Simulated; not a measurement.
# What other settings do to the phonons of CaMgBeN2 (built on the sites of a database entry of MgBe2N2)

Wanted: the effect of changed and faulty phonon settings on CaMgBeN2 (built on the sites of a database entry of MgBe2N2).

Calculated with an electronic-structure code; DFT PBE, scalar-relativistic, plane waves, norm-conserving pseudopotentials.

The structure was built from a prototype and need not be the compound's stable phase.

## (1) Starting point

Symmetry: P3m1, No. 156, trigonal system. The conventional cell has a = 3.184 Å, b = 3.184 Å, c = 6.789 Å, α = 90.00°, β = 90.00°, γ = 120.00°. Nearest to Mg lie 6 N at 2.12 to 2.62 Å and 3 Be at 2.64 Å. Nearest to Ca lie 4 N at 2.25 to 2.57 Å. Be has 3 N at 1.84 Å nearest. Nearest to N lie 3 Be at 1.84 Å and 1 Ca at 2.57 Å and 3 Mg at 2.62 Å. Nearest to N lie 3 Mg at 2.12 Å and 3 Ca at 2.25 Å. Farther neighbours and most contacts between anions are not listed.

## (2) Modes at Γ

The cell comes from relaxations at this level that are not shown. The zone centre comes first: it holds the modes that light can see, as far as symmetry allows. The response to a homogeneous field gives the Born charges and the dielectric tensor, and its change with displacement the Raman tensors.

Input file input.yaml:

```yaml
crystal:
  lattice:
    - [3.1836420547, -2.6341e-06, 0.0]
    - [-1.5918187461, 2.757116213, 0.0]
    - [0.0, 0.0, 6.7894177496]
  atoms:
    - { symbol: Mg, position: [0.0, 0.0, -0.0102394692] }
    - { symbol: Ca, position: [0.3333333333, 0.6666666667, 0.6428090272] }
    - { symbol: Be, position: [0.6666666667, 0.3333333333, 0.2679362469] }
    - { symbol: "N", position: [0.3333333333, 0.6666666667, 0.2648037493] }
    - { symbol: "N", position: [0.6666666667, 0.3333333333, 0.8346904458] }
kpoints:
  mp_grid: { grid: [9, 9, 4] }
hamiltonian:
  xc: pbe
  pseudopotentials: { kind: nc }
scf:
  occupations: { method: fixed }
output:
  eigenvalues: true
phonons:
  method: dfpt
  dielectric: true
  rigid_motions: translations
  raman: true
```

Run with:

```console
> dft run input.yaml --threads 8 --pin off --max-ram 14336MiB --backend cpu --events-out ev --progress --plain --runs-dir out
```

Numbers of over 12 decimals in the logs are rounded to 6 here.

The program printed:

```text
Engine: dft, aarch64-unknown-linux-gnu
Pseudopotentials: kind: nc
Pseudopotential: Mg, nc, valence charge 10, recommended cutoff 1142.878222 eV (normal), Mg.nc.paw
Pseudopotential: Ca, nc, valence charge 10, recommended cutoff 925.187132 eV (normal), Ca.nc.paw (PseudoDojo's, or run here from an input of PseudoDojo's: the run reads no file of this project's for it)
Pseudopotential: Be, nc, valence charge 4, recommended cutoff 1800 eV (normal), Be.nc.paw
Pseudopotential: N, nc, valence charge 5, recommended cutoff 1240 eV (normal), N.nc.paw
Functional definition: PBE
  parameter kappa = 0.804
  parameter beta = 0.066725
  exchange = pbe_x(kappa = kappa, mu = beta*pi^2/3)
  correlation = pbe_c(beta = beta)
Crystal: 5 atoms, lattice volume = 59.595 Å³
Basis set: ecut = 1800 eV, 10247 PW (Γ), exchange–correlation on 90×90×192 points (8 copies of the dense FFT grid, shifted against one another)
Bands: 22, of which v1, the nominal top of the filled ones, is band 17 counted from 1 (16 counted from 0)
Symmetry: 6 space group operations
k-points: 95 of 324 (irreducible under 2 space group operations, time reversal used)
Non-local potential: Mg, projectors of the file, l = 0: 2, l = 1: 2
Non-local potential: Ca, projectors of the file, l = 0: 2, l = 1: 2, l = 2: 2
Non-local potential: Be, projectors of the file, l = 0: 2, l = 1: 2
Non-local potential: N, projectors of the file, l = 0: 2, l = 1: 2
Initial density: superposition of atomic densities (chi_scale 0.1, normalization cell, long waves kept (reshape's long-wave potential 0.37 eV rms))
Initial wavefunctions: pseudopotential atomic-orbital guess
Functional: x = pbe(κ = 0.804, μ = 0.219515), c = pbe(β = 0.066725)
SCF iter   1: F=—  HF=-3656.139985 eV  |F-HF|=—  |Δ(HF+E_count)|=         —  Δρ=8.16e-2  dr2=1.08e1  ethr=3.10e-3  ⟨swp⟩=7.0  Hψ=10579  notcnv=0  defer=278
preconditioner: auto → Resta (q_TF=auto, 2.485 Å⁻¹)  ε∞=6.1  [insulator: Δε(μ)=0.000 eV  Ē_g=8.519 eV  n_scr=22 (ndim 8)  ℏωp=19.2 eV  f_vac=0.000  ε∞_Penn≈6.1]
SCF iter   2: F=—  HF=-3654.020913 eV  |F-HF|=—  |Δ(HF+E_count)|=    2.12e0  Δρ=4.20e-2  dr2=2.43e0  ethr=3.10e-3  ⟨swp⟩=3.8  Hψ=4741  notcnv=0  defer=276
SCF iter   3: F=—  HF=-3653.422449 eV  |F-HF|=—  |Δ(HF+E_count)|=   5.98e-1  Δρ=2.55e-2  dr2=7.65e-1  ethr=3.10e-3  ⟨swp⟩=3.4  Hψ=4456  notcnv=0  defer=278
SCF iter   4: F=—  HF=-3653.265417 eV  |F-HF|=—  |Δ(HF+E_count)|=   1.57e-1  Δρ=8.08e-3  dr2=8.56e-2  ethr=2.25e-3  ⟨swp⟩=3.2  Hψ=2786  notcnv=0  defer=279
SCF iter   5: F=—  HF=-3653.251316 eV  |F-HF|=—  |Δ(HF+E_count)|=   1.41e-2  Δρ=2.93e-3  dr2=6.11e-3  ethr=2.52e-4  ⟨swp⟩=3.5  Hψ=4251  notcnv=0  defer=285
SCF iter   6: F=—  HF=-3653.251529 eV  |F-HF|=—  |Δ(HF+E_count)|=   2.13e-4  Δρ=1.79e-3  dr2=2.02e-3  ethr=1.80e-5  ⟨swp⟩=3.0  Hψ=3116  notcnv=0  defer=285
SCF iter   7: F=—  HF=-3653.251192 eV  |F-HF|=—  |Δ(HF+E_count)|=   3.36e-4  Δρ=4.10e-4  dr2=1.01e-4  ethr=5.93e-6  ⟨swp⟩=2.2  Hψ=2872  notcnv=0  defer=285
SCF iter   8: F=—  HF=-3653.251244 eV  |F-HF|=—  |Δ(HF+E_count)|=   5.22e-5  Δρ=1.04e-4  dr2=6.50e-6  ethr=2.96e-7  ⟨swp⟩=2.0  Hψ=2911  notcnv=0  defer=285
SCF iter   9: F=—  HF=-3653.251268 eV  |F-HF|=—  |Δ(HF+E_count)|=   2.35e-5  Δρ=2.75e-5  dr2=7.00e-7  ethr=1.91e-8  ⟨swp⟩=2.3  Hψ=2963  notcnv=0  defer=268
SCF iter  10: F=—  HF=-3653.251237 eV  |F-HF|=—  |Δ(HF+E_count)|=   3.08e-5  Δρ=6.77e-6  dr2=2.73e-8  ethr=2.06e-9  ⟨swp⟩=2.0  Hψ=2985  notcnv=0  defer=253
SCF iter  11: F=—  HF=-3653.251237 eV  |F-HF|=—  |Δ(HF+E_count)|=   9.28e-9  Δρ=2.02e-6  dr2=1.51e-9  ethr=8.02e-11  ⟨swp⟩=2.1  Hψ=3112  notcnv=0  defer=253
SCF iter  12: F=—  HF=-3653.251237 eV  |F-HF|=—  |Δ(HF+E_count)|=  9.89e-10  Δρ=5.20e-7  dr2=1.66e-10  ethr=4.46e-12  ⟨swp⟩=2.0  Hψ=3080  notcnv=0  defer=253
SCF iter  13: F=-3653.251237 eV  HF=-3653.251237 eV  |F-HF|=9.09e-13  |Δ(HF+E_count)|=  1.35e-10  Δρ=1.59e-7  dr2=1.84e-11  ethr=1.00e-12  ⟨swp⟩=18.1  Hψ=18522  notcnv=0
SCF 1 converged in 13 iterations: F = -3653.251237 eV  dr2 = 1.84e-11
NSCF: frozen V_eff on 4 k-points
DFPT response loops at Γ: preconditioner auto → Resta (q_TF=auto, 2.485 Å⁻¹)  ε∞=7.1 (no band partly filled); β = 1.00, the filter's whole step (`scf.mixing.beta` (0.50) is not read by the response loops at its default; to damp them type it under 1.00, their step now; it binds the ground state too); Broyden in place of MSR1
── the response to a field inside a basis, on 12×12×6 k-points: an SCF that follows is theirs, and a resumed run solves both again ──
Bands: 18, of which v1, the nominal top of the filled ones, is band 17 counted from 1 (16 counted from 0)
k-points: 234
Initial density: handed on by an earlier stage of this run
Initial wavefunctions: pseudopotential atomic-orbital guess (no wavefunctions were taken with the density)
Eigensolver: Dense (234 Hₖ)
SCF iter   1: F=—  HF=-3653.237097 eV  |F-HF|=—  |Δ(HF+E_count)|=         —  Δρ=1.54e-4  dr2=1.43e-6  ethr=1.00e-1
preconditioner: auto → Resta (q_TF=auto, 2.485 Å⁻¹)  ε∞=5.0  [insulator: Δε(μ)=1.290 eV  Ē_g=11.240 eV  n_scr=22 (ndim 8)  ℏωp=22.6 eV  f_vac=0.003  ε∞_Penn≈5.0]
SCF iter   2: F=—  HF=-3653.237100 eV  |F-HF|=—  |Δ(HF+E_count)|=   3.50e-6  Δρ=8.09e-5  dr2=3.89e-7  ethr=4.22e-9
SCF iter   3: F=—  HF=-3653.237102 eV  |F-HF|=—  |Δ(HF+E_count)|=   1.45e-6  Δρ=1.49e-5  dr2=1.21e-7  ethr=1.14e-9
SCF iter   4: F=—  HF=-3653.237102 eV  |F-HF|=—  |Δ(HF+E_count)|=  1.31e-10  Δρ=3.03e-6  dr2=2.34e-9  ethr=3.55e-10
SCF iter   5: F=—  HF=-3653.237102 eV  |F-HF|=—  |Δ(HF+E_count)|=   2.30e-9  Δρ=1.41e-6  dr2=1.36e-9  ethr=6.89e-12
SCF iter   6: F=-3653.237102 eV  HF=-3653.237102 eV  |F-HF|=2.05e-11  |Δ(HF+E_count)|=  5.37e-11  Δρ=2.98e-7  dr2=5.47e-11  ethr=3.99e-12
SCF 1 converged in 6 iterations: F = -3653.237102 eV  dr2 = 5.47e-11
DFPT response loops at Γ: preconditioner auto → Resta (q_TF=auto, 2.485 Å⁻¹)  ε∞=6.8 (no band partly filled); β = 1.00, the filter's whole step (`scf.mixing.beta` (0.50) is not read by the response loops at its default; to damp them type it under 1.00, their step now; it binds the ground state too); Broyden in place of MSR1
DFPT response loops at Γ: mixed as the last ones told, above
WARN: field response: ε∞ stands inside a basis, on 12×12×6 points; the force constants stand on the 9×9×4 k-mesh, whose period is 12.30 times the interband length at k = (0.0000, 0.0000, 0.0000), direct gap 1.224 eV, under 14: take them and everything formed from them as unconverged, and compare with a denser kpoints.mp_grid
SCF converged after 13 iterations
Free energy (F): -3653.251237 eV
Harris-Foulkes:  -3653.251237 eV  (|F-HF|=9.09e-13)
Internal energy: -3653.251237 eV  (E = F + TS)
E sigma→0 (E₀):  -3653.251237 eV
Fermi energy:    8.208912 eV
--- Per-component energies (eV) ---
  E_band       = -583.156196
  E_kinetic    = 1986.440171
  E_local      = -3074.119388  (includes V_loc(G=0)·N_el)
  E_nonlocal   = -753.982842
  E_hartree    = 1007.270596
  E_xc         = -684.841832
  E_vxc        = -756.035313  (∫ρ·V_xc dr)
  E_ewald      = -2134.017941
  E_smearing   = -0.000000  (= −TS)
  E_closure    = -0.000000  (closes the sum)
  Σ components = -3653.251237   (vs F -3653.251237, Δ=0.00e0)
--- Band table (eV; the first three rows and the last of 95) ---
  k-point 0: bands = [... 13 lower, 7.2073, 7.2073, 8.1863, 8.1863, 9.4098, 13.7378, 13.9492, 13.9492, ... 1 higher]
  k-point 1: bands = [... 13 lower, 7.1987, 7.1987, 8.1977, 8.1977, 10.1222, 12.9176, 13.9485, 13.9485, ... 1 higher]
  k-point 2: bands = [... 13 lower, 7.1903, 7.1903, 8.2089, 8.2089, 11.2070, 11.8152, 13.9473, 13.9473, ... 1 higher]
  k-point 94: bands = [... 13 lower, 5.2024, 6.4824, 7.2020, 7.6196, 10.3933, 11.5964, 13.9267, 14.3569, ... 1 higher]
--- Phonons (Γ-DFPT): 10 representative perturbations + reference, on 95 of 324 k-points (Σ response iterations 34) ---
  k mesh reduced under 2 symmetry operations, with k and −k counted as one. Each operation leaves every solved perturbation unchanged. A smaller set is not considered because the run solves the response to a homogeneous field
  ASR residual: 2.858e-3 → 0.000e0 eV/Å²; symmetrization residual: 1.299e-4 eV/Å²
  ASR residual per site (eV/Å²): 2.86e-3 2.92e-5 1.35e-5 1.85e-4 7.75e-5
  Γ frequencies (cm⁻¹): 0.00 0.00 0.00 114.03 114.03 247.62 247.62 269.72 417.23 473.43 473.43 489.06 489.06 504.68 636.49
  ε∞ (high-frequency dielectric tensor):
        6.402290    -0.000000     0.000000
       -0.000000     6.402290     0.000000
        0.000000     0.000000     6.661012
  ε⁰ (static dielectric tensor: ions relaxed, cell fixed):
       24.862488    -0.000000     0.000000
       -0.000000    24.862488    -0.000000
        0.000000    -0.000000    12.773534
  ε⁰ − ε∞ (ionic part):
       18.460198    -0.000000     0.000000
       -0.000000    18.460198    -0.000000
        0.000000    -0.000000     6.112522
  softest optical mode at Γ: 114.03 cm⁻¹; the repairs (sum rule, projections) moved no ω² at Γ by more than (9.53 cm⁻¹)²
  Born effective charges Z* (e; rows j = field, columns β = displacement):
    site 0:
         1.98263   -0.00000    0.00000
        -0.00000    1.98263   -0.00000
         0.00000   -0.00000    1.93154
    site 1:
         2.13603    0.00000    0.00000
        -0.00000    2.13603   -0.00000
         0.00000   -0.00000    2.10673
    site 2:
         1.97454   -0.00000    0.00000
        -0.00000    1.97454   -0.00000
         0.00000   -0.00000    0.91990
    site 3:
        -3.14737    0.00000   -0.00000
         0.00000   -3.14737    0.00000
        -0.00000    0.00000   -2.25213
    site 4:
        -2.94583    0.00000   -0.00000
         0.00000   -2.94583    0.00000
        -0.00000    0.00000   -2.70604
  Z* charge neutrality: 2.277e-3 e pre-enforcement
  solved inside a basis spanned on kpoints, on 12×12×6 k-points transformed towards the longest dipole: ε∞ is read to err by 2.4e-2, Z* by 2.3e-2 e (field_mesh: kpoints solves on kpoints); Z* is corrected for what the basis lacks
  Raman tensors (in the event stream and the table raman_tensors.tsv): an entry may err by 1.3e0 Å², one of the second-order susceptibility by 2.4e0 pm/V (basis, points and sum rule); their sum over the sites missed zero by 1.973e-3 Å² ahead of its enforcement
  optical modes at Γ without the LO–TO term, one row a degenerate level:
      ω (cm⁻¹)  modes    IR ((D/Å)²/amu)  static Raman (Å⁴/amu)  depolarisation
        114.03      2             8.4112                87.3326           0.750
        247.62      2             0.4194                 1.0225           0.750
        269.72      1             5.9379                17.7477           0.054
        417.23      1             0.0177               914.2857           0.025
        473.43      2            79.2017                 3.4444           0.750
        489.06      2             5.8632                76.0155           0.750
        504.68      1            22.6278                 0.0138           0.075
        636.49      1             0.0943              1559.4479           0.005
  optical modes at Γ + LO–TO along q̂ = [1.0000, 0.0000, 0.0000]:
      ω (cm⁻¹)  modes    IR ((D/Å)²/amu)  static Raman (Å⁴/amu)  depolarisation
        114.03      1             4.2056                43.6663           0.750
        153.73      1             0.8333                59.0499           0.750
        247.62      1             0.2097                 0.5113           0.750
        248.81      1             0.0534                 0.0149           0.750
        269.72      1             5.9379                17.7477           0.054
        417.23      1             0.0177               914.2857           0.025
        473.43      1            39.6008                 1.7222           0.750
        487.94      1             0.0121                40.3150           0.750
        489.06      1             2.9316                38.0078           0.750
        504.68      1            22.6278                 0.0138           0.075
        636.49      1             0.0943              1559.4479           0.005
        690.25      1            46.0490               180.8237           0.750
  optical modes at Γ + LO–TO along q̂ = [0.0000, 1.0000, 0.0000]:
      ω (cm⁻¹)  modes    IR ((D/Å)²/amu)  static Raman (Å⁴/amu)  depolarisation
        114.03      1             4.2056                43.6663           0.750
        153.73      1             0.8333                59.0499           0.750
        247.62      1             0.2097                 0.5113           0.750
        248.81      1             0.0534                 0.0149           0.750
        269.72      1             5.9379                17.7477           0.054
        417.23      1             0.0177               914.2857           0.025
        473.43      1            39.6008                 1.7222           0.750
        487.94      1             0.0121                40.3150           0.750
        489.06      1             2.9316                38.0078           0.750
        504.68      1            22.6278                 0.0138           0.075
        636.49      1             0.0943              1559.4479           0.005
        690.25      1            46.0490               180.8237           0.750
  optical modes at Γ + LO–TO along q̂ = [0.0000, 0.0000, 1.0000]:
      ω (cm⁻¹)  modes    IR ((D/Å)²/amu)  static Raman (Å⁴/amu)  depolarisation
        114.03      2             8.4112                87.3326           0.750
        247.62      2             0.4194                 1.0225           0.750
        301.71      1             1.8601                17.5855           0.019
        417.28      1             0.0037               918.2757           0.025
        473.43      2            79.2017                 3.4444           0.750
        489.06      2             5.8632                76.0155           0.750
        621.45      1            21.2134               168.4504           0.106
        639.83      1             5.6006              1517.2848           0.019
```

Elapsed: 14 min, on 8 threads of Arm Neoverse V2, shared host; peak memory 5 GiB; 1.7 h of CPU time.

The column dr2 measures how far the density is from self-consistency, as an energy; F and HF (Harris–Foulkes) agree once it is small.

This step gave:

```
gap on the k-mesh                                       : 1.201 eV
volume per atom                                         : 11.92 Å³
sum-rule residual before enforcement                    : 0.002858 eV/Å²
miss of the charge sum rule                             : 0.002277 e
estimated error of the dielectric tensor                : 0.02436
estimated error of the Born charges                     : 0.02262 e
point group                                             : 3m
highest optical mode at the zone centre (no LO-TO term) : 636.5 cm⁻¹
lowest optical zone-centre mode                         : 114.0 cm⁻¹
mean high-frequency dielectric constant                 : 6.489
largest Born charge (third of the trace)                : -2.866 e
mean static dielectric constant                         : 20.83
top of the zone-centre spectrum with the field          : 690.2 cm⁻¹
```

Without the LO-TO term. Patterns of degenerate modes are one choice out of their space. Modes at Γ, with each element's share of the kinetic energy:

| mode | frequency (cm⁻¹) | symmetry | Mg % | Ca % | Be % | N % |
| --- | --- | --- | --- | --- | --- | --- |
| 1 | 0.0 | acoustic | 24 | 40 | 9 | 28 |
| 2 | 0.0 | acoustic | 24 | 40 | 9 | 28 |
| 3 | 0.0 | acoustic | 24 | 40 | 9 | 28 |
| 4 | 114.0 | E | 4 | 15 | 18 | 63 |
| 5 | 114.0 | E | 4 | 15 | 18 | 63 |
| 6 | 247.6 | E | 57 | 40 | 0 | 3 |
| 7 | 247.6 | E | 57 | 40 | 0 | 3 |
| 8 | 269.7 | A1 | 10 | 13 | 19 | 58 |
| 9 | 417.2 | A1 | 57 | 42 | 0 | 1 |
| 10 | 473.4 | E | 1 | 1 | 56 | 42 |
| 11 | 473.4 | E | 1 | 1 | 56 | 42 |
| 12 | 489.1 | E | 14 | 5 | 17 | 65 |
| 13 | 489.1 | E | 14 | 5 | 17 | 65 |
| 14 | 504.7 | A1 | 5 | 3 | 24 | 68 |
| 15 | 636.5 | A1 | 4 | 2 | 49 | 45 |

Displacements in mode 4 (114.0 cm⁻¹), the largest set to 1:
```
Mg1 -0.20 -0.08  0.00
Ca2 -0.30 -0.12  0.00
Be3  0.69  0.28  0.00
N4   1.00  0.41  0.00
N5  -0.25 -0.10  0.00
```

Displacements in mode 13 (489.1 cm⁻¹), the largest set to 1:
```
Mg1 -0.37 -0.10  0.00
Ca2 -0.16 -0.05  0.00
Be3  0.66  0.18  0.00
N4  -0.31 -0.09  0.00
N5   1.00  0.28  0.00
```

Before it was imposed, the acoustic sum rule was missed by 0.0029 eV/Å² and the charge sum rule by 0.0023 e. Small misses are needed for a sound result but don't prove that mesh and cutoff are converged. The lowest optical mode is real, 114 cm⁻¹.

The log warns of the k mesh: “the force constants stand on the 9×9×4 k-mesh, whose period is 12.30 times the interband length at k = (0.0000, 0.0000, 0.0000), direct gap 1.224 eV, under 14: take them and everything formed from them as unconverged”.

(Continued in part 2 of 2.)

[Logs are printed without paths, hosts, clocks, repeated set-up lines and the standing remarks that a program may print on its own settings, such as how far it seeks lower states.]

[Hosts, paths, dates, database ids (printed as entryN), source tags and the programs' standing remarks are cut or masked in the printed files.]
